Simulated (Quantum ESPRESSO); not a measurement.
# Ag3TeBr (invented, antiperovskite type): band edges, effective masses and transport, part 6 of 7

How do electrons and holes move in Ag3TeBr (invented, antiperovskite type)? Find the band edges, their curvature and the transport coefficients against doping.

Quantum ESPRESSO 7.5; DFT PBE, scalar-relativistic, plane waves, SSSP efficiency pseudopotentials.

So far, gap on the ground-state mesh (eV): step 3 (relaxation) 1.27. The relaxed cell has a = 5.370 Å (conventional setting).

## (7) Search between mesh points

An extremum need not lie on a mesh point. Small steps around each candidate give slope and curvature, and a Newton step moves towards the true extremum.

File bands.in:

```
&CONTROL
  verbosity = 'high'
  calculation = 'bands'
  prefix      = 'x'
  outdir      = './tmp'
  pseudo_dir  = './pseudo'
/
&SYSTEM
  nbnd = 46
  ibrav       = 0
  nat         = 5
  ntyp        = 3
  ecutwfc     = 45.0
  ecutrho     = 360.0
  occupations = 'smearing'
  smearing    = 'mv'
  degauss     = 0.02
/
&ELECTRONS
  diago_full_acc = .true.
  diago_thr_init = 1.0d-9
  conv_thr         = 1.0d-12
  mixing_beta      = 0.7
  electron_maxstep = 100
/
ATOMIC_SPECIES
 Br     79.9040  Br.upf
 Te    127.6000  Te.upf
 Ag    107.8682  Ag.upf
CELL_PARAMETERS angstrom
     5.369742686    0.000000000    0.000000000
     0.000000000    5.369742686    0.000000000
     0.000000000    0.000000000    5.369742686
ATOMIC_POSITIONS crystal
 Br     0.000000000   0.000000000   0.000000000
 Te     0.500000000   0.500000000   0.500000000
 Ag     0.500000000   0.500000000   0.000000000
 Ag     0.500000000   0.000000000   0.500000000
 Ag     0.000000000   0.500000000   0.500000000
K_POINTS crystal
 19
   0.300000000  0.300000000  0.300000000 1
   0.350000000  0.300000000  0.300000000 1
   0.300000000  0.350000000  0.300000000 1
   0.300000000  0.300000000  0.350000000 1
   0.335355339  0.335355339  0.300000000 1
   0.335355339  0.264644661  0.300000000 1
   0.335355339  0.300000000  0.335355339 1
   0.335355339  0.300000000  0.264644661 1
   0.300000000  0.335355339  0.335355339 1
   0.300000000  0.335355339  0.264644661 1
   0.250000000  0.300000000  0.300000000 1
   0.300000000  0.250000000  0.300000000 1
   0.300000000  0.300000000  0.250000000 1
   0.264644661  0.264644661  0.300000000 1
   0.264644661  0.335355339  0.300000000 1
   0.264644661  0.300000000  0.264644661 1
   0.264644661  0.300000000  0.335355339 1
   0.300000000  0.264644661  0.264644661 1
   0.300000000  0.264644661  0.335355339 1
```

The run is started by

```console
OMP_NUM_THREADS=1 mpirun -n 4 pw.x -nk 4 -in bands.in > bands.out
```

The program printed:

```text
[banner, memory and clock lines left out]
Program PWSCF v.7.5

     Atomic positions and unit cell read from directory:
     ./tmp/x.save/

     Message from routine setup:
     using ibrav=0 with symmetry is DISCOURAGED, use correct ibrav instead

     G-vector sticks info

     bravais-lattice index     =            0
     lattice parameter (alat)  =      10.1473  a.u.
     unit-cell volume          =    1044.8574 (a.u.)^3
     number of atoms/cell      =            5
     number of atomic types    =            3
     number of electrons       =        70.00
     number of Kohn-Sham states=           46
     kinetic-energy cutoff     =      45.0000  Ry
     charge density cutoff     =     360.0000  Ry
     Exchange-correlation= PBE
                           (   1   4   3   4   0   0   0)

     celldm(1)=  10.147343  celldm(2)=   0.000000  celldm(3)=   0.000000
     celldm(4)=   0.000000  celldm(5)=   0.000000  celldm(6)=   0.000000

     crystal axes: (cart. coord. in units of alat)
               a(1) = (   1.000000   0.000000   0.000000 )
               a(2) = (   0.000000   1.000000   0.000000 )
               a(3) = (   0.000000   0.000000   1.000000 )

     reciprocal axes: (cart. coord. in units 2 pi/alat)
               b(1) = (  1.000000  0.000000  0.000000 )
               b(2) = (  0.000000  1.000000  0.000000 )
               b(3) = (  0.000000  0.000000  1.000000 )

     PseudoPot. # 1 for Br read from file:
     ./pseudo/Br.upf
     Pseudo is Ultrasoft + core correction, Zval =  7.0
     Using radial grid of  879 points,  6 beta functions with:
                l(1) =   0
                l(2) =   0
                l(3) =   1
                l(4) =   1
                l(5) =   2
                l(6) =   2
     Q(r) pseudized with  8 coefficients,  rinner =    1.100   1.100   1.100
                                                       1.100   1.100

     PseudoPot. # 2 for Te read from file:
     ./pseudo/Te.upf
     Pseudo is Ultrasoft + core correction, Zval =  6.0
     Using radial grid of  891 points,  5 beta functions with:
                l(1) =   0
                l(2) =   0
                l(3) =   1
                l(4) =   1
                l(5) =   2
     Q(r) pseudized with  6 coefficients,  rinner =    1.800   1.800   1.800
                                                       1.800   1.800

     PseudoPot. # 3 for Ag read from file:
     ./pseudo/Ag.upf
     Pseudo is Norm-conserving, Zval = 19.0
     Using radial grid of 1398 points,  6 beta functions with:
                l(1) =   0
                l(2) =   0
                l(3) =   1
                l(4) =   1
                l(5) =   2
                l(6) =   2

     atomic species   valence    mass     pseudopotential
     Br                7.00    79.90400     Br( 1.00)
     Te                6.00   127.60000     Te( 1.00)
     Ag               19.00   107.86820     Ag( 1.00)

     48 Sym. Ops., with inversion, found

   Cartesian axes

     site n.     atom                  positions (alat units)
         1        Br     tau(   1) = (   0.0000000   0.0000000   0.0000000  )
         2        Te     tau(   2) = (   0.5000000   0.5000000   0.5000000  )
         3        Ag     tau(   3) = (   0.5000000   0.5000000   0.0000000  )
         4        Ag     tau(   4) = (   0.5000000   0.0000000   0.5000000  )
         5        Ag     tau(   5) = (   0.0000000   0.5000000   0.5000000  )

   Crystallographic axes

     site n.     atom                  positions (cryst. coord.)
         1        Br     tau(   1) = (  0.0000000  0.0000000  0.0000000  )
         2        Te     tau(   2) = (  0.5000000  0.5000000  0.5000000  )
         3        Ag     tau(   3) = (  0.5000000  0.5000000  0.0000000  )
         4        Ag     tau(   4) = (  0.5000000  0.0000000  0.5000000  )
         5        Ag     tau(   5) = (  0.0000000  0.5000000  0.5000000  )

     number of k points=    19  Marzari-Vanderbilt smearing, width (Ry)=  0.0200
                       cart. coord. in units 2pi/alat
        k(    1) = (   0.3000000   0.3000000   0.3000000), wk =   0.1052632
        k(    2) = (   0.3500000   0.3000000   0.3000000), wk =   0.1052632
        k(    3) = (   0.3000000   0.3500000   0.3000000), wk =   0.1052632
        k(    4) = (   0.3000000   0.3000000   0.3500000), wk =   0.1052632
        k(    5) = (   0.3353553   0.3353553   0.3000000), wk =   0.1052632
        k(    6) = (   0.3353553   0.2646447   0.3000000), wk =   0.1052632
        [...]

                       cryst. coord.
        k(    1) = (   0.3000000   0.3000000   0.3000000), wk =   0.1052632
        k(    2) = (   0.3500000   0.3000000   0.3000000), wk =   0.1052632
        k(    3) = (   0.3000000   0.3500000   0.3000000), wk =   0.1052632
        k(    4) = (   0.3000000   0.3000000   0.3500000), wk =   0.1052632
        k(    5) = (   0.3353553   0.3353553   0.3000000), wk =   0.1052632
        k(    6) = (   0.3353553   0.2646447   0.3000000), wk =   0.1052632
        [...]

     Dense  grid:   120473 G-vectors     FFT dimensions: (  64,  64,  64)

     Smooth grid:    42691 G-vectors     FFT dimensions: (  45,  45,  45)

     Dynamical RAM for                 wfc:       3.74 MB

     Dynamical RAM for     wfc (w. buffer):       3.74 MB

     Dynamical RAM for           str. fact:       5.51 MB

     Dynamical RAM for           local pot:       0.00 MB

     Dynamical RAM for          nlocal pot:       6.91 MB

     Dynamical RAM for                qrad:       4.57 MB

     Dynamical RAM for          rho,v,vnew:      11.51 MB

     Dynamical RAM for           G-vectors:       7.22 MB

     Dynamical RAM for          h,s,v(r/c):       0.39 MB

     Dynamical RAM for          <psi|beta>:       0.06 MB

     Dynamical RAM for                 psi:       7.48 MB

     Dynamical RAM for                hpsi:       7.48 MB

     Dynamical RAM for                spsi:       7.48 MB

     Dynamical RAM for      wfcinit/wfcrot:       7.53 MB

     Dynamical RAM for           addusdens:      87.32 MB

     The potential is recalculated from file :
     ./tmp/x.save/charge-density

     Starting wfcs are   38 randomized atomic wfcs +    8 random wfcs

     Band Structure Calculation
     Davidson diagonalization with overlap

     Computing kpt #:     1  of     5 on this pool

     Computing kpt #:     2  of     5 on this pool

     Computing kpt #:     3  of     5 on this pool

     Computing kpt #:     4  of     5 on this pool

     Computing kpt #:     5  of     5 on this pool

     ethr =  1.00E-09,  avg # of iterations = 37.1

     End of band structure calculation

          k = 0.3000 0.3000 0.3000 (  5319 PWs)   bands (ev):

   -84.9932 -84.9932 -84.9932 -48.6018 -48.5984 -48.5984 -48.3883 -48.3882
   -48.3882 -48.3868 -48.3868 -48.3867  -6.8298  -5.2940   0.8831   0.8831
     1.0883   2.4727   2.4727   2.5248   2.6462   2.6462   2.7354   2.7983
     2.8955   2.8955   3.0116   3.0116   3.0929   3.8521   4.2815   4.2815
     5.2927   5.2927   5.6436   9.6076   9.8550   9.8550   9.9900  10.2502
    10.2502  14.2033  14.2033  15.1044  15.4852  15.4852

          k = 0.3500 0.3000 0.3000 (  5333 PWs)   bands (ev):

   -84.9932 -84.9932 -84.9932 -48.6019 -48.5984 -48.5982 -48.3883 -48.3883
   -48.3882 -48.3867 -48.3867 -48.3866  -6.8284  -5.2588   0.7530   0.8630
     1.0230   2.4841   2.4986   2.5275   2.6342   2.6356   2.7196   2.7905
     2.9075   2.9177   3.0123   3.0214   3.0881   3.8930   4.2189   4.4007
     5.1881   5.3514   5.6467   9.5143   9.8557   9.8763  10.1230  10.3020
    10.5330  14.2012  14.3246  15.0652  15.3940  15.6113

          k = 0.3000 0.3500 0.3000 (  5333 PWs)   bands (ev):

   -84.9932 -84.9932 -84.9932 -48.6019 -48.5984 -48.5982 -48.3883 -48.3883
   -48.3882 -48.3867 -48.3867 -48.3866  -6.8284  -5.2588   0.7530   0.8630
     1.0230   2.4841   2.4986   2.5275   2.6342   2.6356   2.7196   2.7905
     2.9075   2.9177   3.0123   3.0214   3.0881   3.8930   4.2189   4.4007
     5.1881   5.3514   5.6467   9.5143   9.8557   9.8763  10.1230  10.3020
    10.5330  14.2012  14.3246  15.0652  15.3940  15.6113

          k = 0.3000 0.3000 0.3500 (  5333 PWs)   bands (ev):

   -84.9932 -84.9932 -84.9932 -48.6019 -48.5984 -48.5982 -48.3883 -48.3883
   -48.3882 -48.3867 -48.3867 -48.3866  -6.8284  -5.2588   0.7530   0.8630
     1.0230   2.4841   2.4986   2.5275   2.6342   2.6356   2.7196   2.7905
     2.9075   2.9177   3.0123   3.0214   3.0881   3.8930   4.2189   4.4007
     5.1881   5.3514   5.6467   9.5143   9.8557   9.8763  10.1230  10.3020
    10.5330  14.2012  14.3246  15.0652  15.3940  15.6113

     [... levels at further points cut ...]
          k = 0.3000 0.2646 0.3354 (  5333 PWs)   bands (ev):

   -84.9932 -84.9932 -84.9932 -48.6018 -48.5985 -48.5983 -48.3883 -48.3882
   -48.3882 -48.3868 -48.3868 -48.3867  -6.8298  -5.2956   0.8104   0.9227
     1.1362   2.4651   2.4827   2.5242   2.6401   2.6489   2.7389   2.7971
     2.8869   2.9000   3.0045   3.0185   3.0898   3.8538   4.1797   4.3946
     5.2023   5.3862   5.6410   9.4134   9.6315   9.8794  10.1978  10.3478
    10.3873  13.9954  14.2517  14.8846  15.4149  15.7151

     XML data file, pseudopotentials, collected wavefunctions
```

Run time: 19 s. Hardware: 4 MPI ranks of Intel Xeon Platinum 8488C (Sapphire Rapids), shared host; peak memory 0.17 GiB.

## (8) Search between mesh points

File bands.in:

```
&CONTROL
  verbosity = 'high'
  calculation = 'bands'
  prefix      = 'x'
  outdir      = './tmp'
  pseudo_dir  = './pseudo'
/
&SYSTEM
  nbnd = 46
  ibrav       = 0
  nat         = 5
  ntyp        = 3
  ecutwfc     = 45.0
  ecutrho     = 360.0
  occupations = 'smearing'
  smearing    = 'mv'
  degauss     = 0.02
/
&ELECTRONS
  diago_full_acc = .true.
  diago_thr_init = 1.0d-9
  conv_thr         = 1.0d-12
  mixing_beta      = 0.7
  electron_maxstep = 100
/
ATOMIC_SPECIES
 Br     79.9040  Br.upf
 Te    127.6000  Te.upf
 Ag    107.8682  Ag.upf
CELL_PARAMETERS angstrom
     5.369742686    0.000000000    0.000000000
     0.000000000    5.369742686    0.000000000
     0.000000000    0.000000000    5.369742686
ATOMIC_POSITIONS crystal
 Br     0.000000000   0.000000000   0.000000000
 Te     0.500000000   0.500000000   0.500000000
 Ag     0.500000000   0.500000000   0.000000000
 Ag     0.500000000   0.000000000   0.500000000
 Ag     0.000000000   0.500000000   0.500000000
K_POINTS crystal
 19
   0.312132907  0.312132907  0.312132907 1
   0.328799574  0.312132907  0.312132907 1
   0.312132907  0.328799574  0.312132907 1
   0.312132907  0.312132907  0.328799574 1
   0.323918020  0.323918020  0.312132907 1
   0.323918020  0.300347794  0.312132907 1
   0.323918020  0.312132907  0.323918020 1
   0.323918020  0.312132907  0.300347794 1
   0.312132907  0.323918020  0.323918020 1
   0.312132907  0.323918020  0.300347794 1
   0.295466241  0.312132907  0.312132907 1
   0.312132907  0.295466241  0.312132907 1
   0.312132907  0.312132907  0.295466241 1
   0.300347794  0.300347794  0.312132907 1
   0.300347794  0.323918020  0.312132907 1
   0.300347794  0.312132907  0.300347794 1
   0.300347794  0.312132907  0.323918020 1
   0.312132907  0.300347794  0.300347794 1
   0.312132907  0.300347794  0.323918020 1
```

The program printed:

```text
[banner, memory and clock lines left out]
Program PWSCF v.7.5

     Atomic positions and unit cell read from directory:
     ./tmp/x.save/

     Message from routine setup:
     using ibrav=0 with symmetry is DISCOURAGED, use correct ibrav instead

     G-vector sticks info

     bravais-lattice index     =            0
     lattice parameter (alat)  =      10.1473  a.u.
     unit-cell volume          =    1044.8574 (a.u.)^3
     number of atoms/cell      =            5
     number of atomic types    =            3
     number of electrons       =        70.00
[...]
k = 0.3121 0.3288 0.3121 (  5335 PWs)   bands (ev):

[...]
10.2780  14.2958  14.3504  15.2611  15.4591  15.5274

          k = 0.3121 0.3121 0.3288 (  5335 PWs)   bands (ev):

[...]
10.2780  14.2958  14.3504  15.2611  15.4591  15.5274

     [... levels at further points cut ...]
          k = 0.3121 0.3003 0.3239 (  5329 PWs)   bands (ev):

[...]
2.9069   2.9107   3.0132   3.0175   3.0905   3.8811   4.2628   4.3372
     5.2438   5.3085   5.6486   9.5482   9.8790  10.0165  10.1721  10.2127
    10.2453  14.2408  14.3220  15.1922  15.4700  15.5454

     XML data file, pseudopotentials, collected wavefunctions
```

Elapsed: 23 s, on 4 MPI ranks; peak memory 0.17 GiB; 89 s of CPU time.

[end of part 6 of 7]

[Launcher and loader lines and one remark on files are left out of these logs.]

[Logs are printed without paths, hosts, clocks, repeated set-up lines and the standing remarks that a program may print on its own settings, such as how far it seeks lower states.]

[Hosts, paths, dates, database ids (printed as entryN), source tags and the programs' standing remarks are cut or masked in the printed files.]
